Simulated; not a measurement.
The electronic bands computed for W wire along [110], 5 atoms a period.

Level of theory: DFT LDA, plane waves, PAW; bands of a perfect wire at the PBE geometry. Settings: cutoff 420 eV, 1×1×15 k-mesh, smearing width 0.05 eV. Spin-orbit coupling is left out.

The electronic bands at the labelled points (eV, zero at the Fermi level):

```csv
point,band 32,band 33,band 34,band 35,band 36,band 37,band 38,band 39
Γ,-1.81,-1.69,-0.57,-0.46,0.06,0.09,0.49,0.61
halfway,-1.77,-1.35,-0.43,0.11,0.17,0.49,0.66,0.68
Z,-1.02,-0.61,-0.56,-0.39,-0.37,-0.01,0.28,0.36
```

Q: What are the main numbers here, and why do they look so?

Of the bands kept, 3 cross the Fermi level on this path. An even count of 70 valence electrons could fill 35 bands, but bands overlap in energy here, so the system is a metal.

The run (SCF and bands, LDA, W, 5 atoms, k-mesh 1×1×15, cutoff 420 eV) took 4.2 s on 8 threads of Arm Neoverse V2, shared host.

[Logs are printed without paths, hosts, clocks, repeated set-up lines and the standing remarks that a program may print on its own settings, such as how far it seeks lower states.]

[Hosts, paths, dates, database ids (printed as entryN), source tags and the programs' standing remarks are cut or masked in the printed files.]
